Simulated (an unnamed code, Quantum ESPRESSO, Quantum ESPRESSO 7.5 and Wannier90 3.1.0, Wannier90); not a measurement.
# straight Si chain, spacing 2.05 Å: Wannier functions and conductance

How many channels does the wire offer, and does a small Wannier basis get them right? The wire: straight Si chain, spacing 2.05 Å.

Calculated with Quantum ESPRESSO 7.5 and Wannier90 3.1.0; plane-wave DFT, PBE, GBRV ultrasoft pseudopotentials (cross-check by the unnamed code with PAW datasets).

## (1) Set-up

The cell holds 1 atom: 1 Si. Cell: a = 8.000 Å, b = 8.000 Å, c = 2.046 Å, α = 90.0°, β = 90.0°, γ = 90.0°. Vacuum lies along a and b. The structure's axis is c.

## (2) Ground state

File scf.in:

```
&control
  prefix = 'scf'
  outdir = './out'
  pseudo_dir = './pseudo'
  calculation = 'scf'
  tprnfor = .true.
/
&system
  ibrav = 0
  nat = 1
  ntyp = 1
  ecutwfc = 34
  ecutrho = 170
  occupations = 'smearing'
  smearing = 'mv'
  degauss = 0.005
/
&electrons
  conv_thr = 1e-07
  mixing_beta = 0.4
  electron_maxstep = 120
  mixing_mode = 'local-TF'
/
ATOMIC_SPECIES
  Si  28.0850  si_pbe_v1.uspp.F.UPF
CELL_PARAMETERS angstrom
  8.00000000000000 0.00000000000000 0.00000000000000
  0.00000000000000 8.00000000000000 0.00000000000000
  0.00000000000000 0.00000000000000 2.04600000000000
ATOMIC_POSITIONS crystal
  Si  0.000000000000 0.000000000000 0.000000000000
K_POINTS automatic
  1 1 36 0 0 0
```

Launch:

```console
OMP_NUM_THREADS=1 mpirun -n 2 pw.x -nk 2 -in scf.in > scf.out
```

Log:

```text
Program PWSCF v.7.5 starts
[citation notice left out]

     Parallel version (MPI & OpenMP), running on       2 processor cores
     Number of MPI processes:                 2
     Threads/MPI process:                     1

     MPI processes distributed on     1 nodes
[...]
Current dimensions of program PWSCF are:
     Max number of different atomic species (ntypx) = 10
     Max number of k-points (npk) =  40000
     Max angular momentum in pseudopotentials (lmaxx) =  4
     Message from routine setup:
     using ibrav=0 with symmetry is DISCOURAGED, use correct ibrav instead

     K-points division:     npool     =       2
     Subspace diagonalization in iterative solution of the eigenvalue problem:
     a serial algorithm will be used

     G-vector sticks info
     --------------------
     sticks:   dense  smooth     PW     G-vecs:    dense   smooth      PW
     Sum        3093    2469    793                32981    23651    4329

     Using Slab Decomposition

     bravais-lattice index     =            0
     lattice parameter (alat)  =      15.1178  a.u.
     unit-cell volume          =     883.6539 (a.u.)^3
     number of atoms/cell      =            1
     number of atomic types    =            1
     number of electrons       =         4.00
     number of Kohn-Sham states=            6
     kinetic-energy cutoff     =      34.0000  Ry
     charge density cutoff     =     170.0000  Ry
     scf convergence threshold =      1.0E-07
     mixing beta               =       0.4000
     number of iterations used =            8  local-TF  mixing
     Exchange-correlation= SLA  PW   PBE  PBE
                           (   1   4   3   4   0   0   0)

     celldm(1)=  15.117809  celldm(2)=   0.000000  celldm(3)=   0.000000
     celldm(4)=   0.000000  celldm(5)=   0.000000  celldm(6)=   0.000000

     crystal axes: (cart. coord. in units of alat)
               a(1) = (   1.000000   0.000000   0.000000 )
               a(2) = (   0.000000   1.000000   0.000000 )
               a(3) = (   0.000000   0.000000   0.255750 )

     reciprocal axes: (cart. coord. in units 2 pi/alat)
               b(1) = (  1.000000  0.000000  0.000000 )
               b(2) = (  0.000000  1.000000  0.000000 )
               b(3) = (  0.000000  0.000000  3.910068 )

     PseudoPot. # 1 for Si read from file:
     ./pseudo/si_pbe_v1.uspp.F.UPF
     Pseudo is Ultrasoft + core correction, Zval =  4.0
     Generated by new atomic code, or converted to UPF format
     Using radial grid of  899 points,  6 beta functions with:
                l(1) =   0
                l(2) =   0
                l(3) =   1
                l(4) =   1
                l(5) =   2
                l(6) =   2
     Q(r) pseudized with  8 coefficients,  rinner =    0.900   0.900   0.900
                                                       0.900   0.900

     atomic species   valence    mass     pseudopotential
     Si                4.00    28.08500     Si( 1.00)

     16 Sym. Ops., with inversion, found

   Cartesian axes

     site n.     atom                  positions (alat units)
         1        Si     tau(   1) = (   0.0000000   0.0000000   0.0000000  )

     number of k points=    19  Marzari-Vanderbilt smearing, width (Ry)=  0.0050
                       cart. coord. in units 2pi/alat
        k(    1) = (   0.0000000   0.0000000   0.0000000), wk =   0.0555556
        k(    2) = (   0.0000000   0.0000000   0.1086130), wk =   0.1111111
        k(    3) = (   0.0000000   0.0000000   0.2172260), wk =   0.1111111
        k(    4) = (   0.0000000   0.0000000   0.3258390), wk =   0.1111111
        k(    5) = (   0.0000000   0.0000000   0.4344520), wk =   0.1111111
        k(    6) = (   0.0000000   0.0000000   0.5430651), wk =   0.1111111
        k(    7) = (   0.0000000   0.0000000   0.6516781), wk =   0.1111111
        k(    8) = (   0.0000000   0.0000000   0.7602911), wk =   0.1111111
        k(    9) = (   0.0000000   0.0000000   0.8689041), wk =   0.1111111
        k(   10) = (   0.0000000   0.0000000   0.9775171), wk =   0.1111111
[...]
k(   19) = (   0.0000000   0.0000000  -1.9550342), wk =   0.0555556

     Dense  grid:    32981 G-vectors     FFT dimensions: (  64,  64,  18)

     Smooth grid:    23651 G-vectors     FFT dimensions: (  60,  60,  15)

     Estimated max dynamical RAM per process >      70.85 MB

     Estimated total dynamical RAM >     133.65 MB

     Initial potential from superposition of free atoms

     starting charge       3.9993, renormalised to       4.0000

     negative rho (up, down):  8.802E-06 0.000E+00
     Starting wfcs are    4 randomized atomic wfcs +    2 random wfcs

     total cpu time spent up to now is        0.6 secs

     per-process dynamical memory:    23.0 Mb

     Self-consistent Calculation

     iteration #  1     ecut=    34.00 Ry     beta= 0.40
     Davidson diagonalization with overlap
     ethr =  1.00E-02,  avg # of iterations =  6.6

     total cpu time spent up to now is        1.7 secs

     total energy              =      -9.44709768 Ry
     estimated scf accuracy    <       0.04080975 Ry

     iteration #  2     ecut=    34.00 Ry     beta= 0.40
[...]
total energy              =      -9.43711429 Ry
     estimated scf accuracy    <       0.02220197 Ry

     iteration #  3     ecut=    34.00 Ry     beta= 0.40
[...]
total energy              =      -9.43945177 Ry
     estimated scf accuracy    <       0.00142225 Ry

     iteration #  4     ecut=    34.00 Ry     beta= 0.40
[...]
total energy              =      -9.43912270 Ry
     estimated scf accuracy    <       0.00073880 Ry

     iteration #  5     ecut=    34.00 Ry     beta= 0.40
[...]
negative rho (up, down):  6.267E-05 0.000E+00

[...]
total energy              =      -9.43942862 Ry
     estimated scf accuracy    <       0.00017587 Ry

     iteration #  6     ecut=    34.00 Ry     beta= 0.40
[...]
negative rho (up, down):  2.197E-05 0.000E+00

[...]
total energy              =      -9.43941451 Ry
     estimated scf accuracy    <       0.00006408 Ry

     iteration #  7     ecut=    34.00 Ry     beta= 0.40
[...]
negative rho (up, down):  1.392E-05 0.000E+00

[...]
total energy              =      -9.43943339 Ry
     estimated scf accuracy    <       0.00001430 Ry

     iteration #  8     ecut=    34.00 Ry     beta= 0.40
[...]
negative rho (up, down):  1.344E-05 0.000E+00

[...]
total energy              =      -9.43943522 Ry
     estimated scf accuracy    <       0.00000034 Ry

     iteration #  9     ecut=    34.00 Ry     beta= 0.40
[...]
negative rho (up, down):  1.492E-05 0.000E+00

[...]
End of self-consistent calculation

          k = 0.0000 0.0000 0.0000 (  2979 PWs)   bands (ev):

   -13.5979  -5.2676  -5.2676   0.1277   1.5157   2.2661

          k = 0.0000 0.0000 0.1086 (  2987 PWs)   bands (ev):

   -13.5721  -5.2424  -5.2424   0.1536   1.5432   2.2935

          k = 0.0000 0.0000 0.2172 (  2983 PWs)   bands (ev):

   -13.4947  -5.1667  -5.1667   0.2311   1.6260   2.3761

          k = 0.0000 0.0000 0.3258 (  2983 PWs)   bands (ev):

   -13.3660  -5.0405  -5.0405   0.3593   1.7640   2.5132

          k = 0.0000 0.0000 0.4345 (  2951 PWs)   bands (ev):

   -13.1863  -4.8639  -4.8639   0.5369   1.9571   2.7054

          k = 0.0000 0.0000 0.5431 (  2963 PWs)   bands (ev):

   -12.9563  -4.6368  -4.6368   0.7608   2.2053   2.9524

[...]
the Fermi energy is    -3.2325 ev

!    total energy              =      -9.43943552 Ry
     estimated scf accuracy    <          3.6E-09 Ry
     smearing contrib. (-TS)   =      -0.00021664 Ry
     internal energy E=F+TS    =      -9.43921887 Ry

     The total energy is F=E-TS. E is the sum of the following terms:
     one-electron contribution =     -10.32550064 Ry
     hartree contribution      =       5.59993602 Ry
     xc contribution           =      -4.19298463 Ry
     ewald contribution        =      -0.52066963 Ry

     convergence has been achieved in   9 iterations

     negative rho (up, down):  1.492E-05 0.000E+00

     Forces acting on atoms (cartesian axes, Ry/au):

     atom    1 type  1   force =     0.00000000    0.00000000    0.00000000

     Total force =     0.000000     Total SCF correction =     0.000000

[...]
=------------------------------------------------------------------------------=
   JOB DONE.
=------------------------------------------------------------------------------=
```

Run time: 8.8 s. Hardware: 2 MPI ranks of Arm Neoverse N1, shared host; peak memory 0.14 GiB; 18 s of CPU time.

Read from the output:

| Quantity | Value |
| --- | --- |
| free energy | -128.4301 eV |
| Fermi energy | -3.232 eV |

The program's own clock; routines nest. Time by routine:

```tsv
routine	wall time (s)	calls
PWSCF	8.25	1
electrons	7.44	1
c_bands	3.34	9
cegterg	3.04	90
h_psi	2.63	447
fftw	2.46	3892
vloc_psi	2.39	447
sum_band	1.48	9
mix_rho	1.35	9
newd	0.97	10
ffts	0.6	731
init_run	0.52	1
v_of_rho	0.38	10
hinit0	0.2	1
```

The run needed 9 iterations to bring the estimated error under 1e-07 Ry.

## (3) Full uniform mesh without symmetry

Wannier90 needs the states on a whole uniform mesh, listed point by point, without symmetry.

File nscf.in:

```
&control
  prefix = 'nscf'
  outdir = './out'
  pseudo_dir = './pseudo'
  calculation = 'nscf'
/
&system
  ibrav = 0
  nat = 1
  ntyp = 1
  ecutwfc = 34
  ecutrho = 170
  occupations = 'smearing'
  smearing = 'mv'
  degauss = 0.005
  nosym = .true.
  noinv = .true.
  nbnd = 12
/
&electrons
  conv_thr = 1e-09
  mixing_beta = 0.4
  electron_maxstep = 120
  mixing_mode = 'local-TF'
  diago_full_acc = .true.
/
ATOMIC_SPECIES
  Si  28.0850  si_pbe_v1.uspp.F.UPF
CELL_PARAMETERS angstrom
  8.00000000000000 0.00000000000000 0.00000000000000
  0.00000000000000 8.00000000000000 0.00000000000000
  0.00000000000000 0.00000000000000 2.04600000000000
ATOMIC_POSITIONS crystal
  Si  0.000000000000 0.000000000000 0.000000000000
K_POINTS crystal
18
  0.0000000000 0.0000000000 0.0000000000 0.0555555556
  0.0000000000 0.0000000000 0.0555555556 0.0555555556
  0.0000000000 0.0000000000 0.1111111111 0.0555555556
  0.0000000000 0.0000000000 0.1666666667 0.0555555556
  0.0000000000 0.0000000000 0.2222222222 0.0555555556
  0.0000000000 0.0000000000 0.2777777778 0.0555555556
  0.0000000000 0.0000000000 0.3333333333 0.0555555556
  0.0000000000 0.0000000000 0.3888888889 0.0555555556
  0.0000000000 0.0000000000 0.4444444444 0.0555555556
  0.0000000000 0.0000000000 0.5000000000 0.0555555556
  0.0000000000 0.0000000000 0.5555555556 0.0555555556
  0.0000000000 0.0000000000 0.6111111111 0.0555555556
  0.0000000000 0.0000000000 0.6666666667 0.0555555556
  0.0000000000 0.0000000000 0.7222222222 0.0555555556
  0.0000000000 0.0000000000 0.7777777778 0.0555555556
  0.0000000000 0.0000000000 0.8333333333 0.0555555556
  0.0000000000 0.0000000000 0.8888888889 0.0555555556
  0.0000000000 0.0000000000 0.9444444444 0.0555555556
```

Launch:

```console
cp -r out/scf.save out/nscf.save
cp out/scf.xml out/nscf.xml
OMP_NUM_THREADS=1 mpirun -n 2 pw.x -nk 1 -in nscf.in > nscf.out
```

Log:

```text
[banner, memory and clock lines left out]
Program PWSCF v.7.5 starts
[citation notice left out]

[...]
bravais-lattice index     =            0
     lattice parameter (alat)  =      15.1178  a.u.
     unit-cell volume          =     883.6539 (a.u.)^3
     number of atoms/cell      =            1
     number of atomic types    =            1
     number of electrons       =         4.00
     number of Kohn-Sham states=           12
     kinetic-energy cutoff     =      34.0000  Ry
     charge density cutoff     =     170.0000  Ry
     Exchange-correlation= SLA  PW   PBE  PBE
                           (   1   4   3   4   0   0   0)

[...]
PseudoPot. # 1 for Si read from file:
     ./pseudo/si_pbe_v1.uspp.F.UPF
     Pseudo is Ultrasoft + core correction, Zval =  4.0
     Generated by new atomic code, or converted to UPF format
     Using radial grid of  899 points,  6 beta functions with:
                l(1) =   0
                l(2) =   0
                l(3) =   1
                l(4) =   1
                l(5) =   2
                l(6) =   2
     Q(r) pseudized with  8 coefficients,  rinner =    0.900   0.900   0.900
                                                       0.900   0.900

     atomic species   valence    mass     pseudopotential
     Si                4.00    28.08500     Si( 1.00)

     No symmetry found

[...]
number of k points=    18  Marzari-Vanderbilt smearing, width (Ry)=  0.0050
[...]
Dense  grid:    32981 G-vectors     FFT dimensions: (  64,  64,  18)

     Smooth grid:    23651 G-vectors     FFT dimensions: (  60,  60,  15)

     The potential is recalculated from file :
     ./out/nscf.save/charge-density

     negative rho (up, down):  1.492E-05 0.000E+00
     Starting wfcs are    4 randomized atomic wfcs +    8 random wfcs

     Band Structure Calculation
     Davidson diagonalization with overlap

     ethr =  2.50E-11,  avg # of iterations = 52.7

     End of band structure calculation

          k = 0.0000 0.0000 0.0000 (  2979 PWs)   bands (ev):

   -13.5978  -5.2676  -5.2676   0.1272   1.5142   2.2662   3.1697   3.1697
     3.4032   5.3357   5.6719   5.6719

          k = 0.0000 0.0000 0.2172 (  2983 PWs)   bands (ev):

   -13.4946  -5.1667  -5.1667   0.2306   1.6245   2.3761   3.2788   3.2788
     3.4946   5.4447   5.7804   5.7804

[...]
the Fermi energy is    -3.4028 ev
     (compare with:    -3.2325 eV, computed in scf)

[...]
```

Run time: 10 s. Hardware: 2 MPI ranks; peak memory 0.1 GiB.

Numbers from this step:

```
Fermi energy : -3.403 eV
```

The program's own clock; routines nest. Time by routine:

```tsv
routine	wall time (s)	calls
PWSCF	9.89	1
electrons	9.49	1
c_bands	9.49	1
cegterg	9.21	56
h_psi	7.49	1023
vloc_psi	7.04	1023
fftw	6.45	14738
init_run	0.25	1
cdiaghg	0.23	967
h_psi:calbec	0.23	1023
calbec	0.22	1023
add_vuspsi	0.19	1023
s_psi	0.18	1023
hinit0	0.11	1
```

(Continued in part 2 of 5.)

[Logs are printed without paths, hosts, clocks, repeated set-up lines and the standing remarks that a program may print on its own settings, such as how far it seeks lower states.]

[Hosts, paths, dates, database ids (printed as entryN), source tags and the programs' standing remarks are cut or masked in the printed files.]

[Maps of the electrostatic potential energy from the unnamed code leave out the sawtooth potential of an applied field or a dipole correction, so their vacuum need not be flat; planar profiles and work functions include it.]
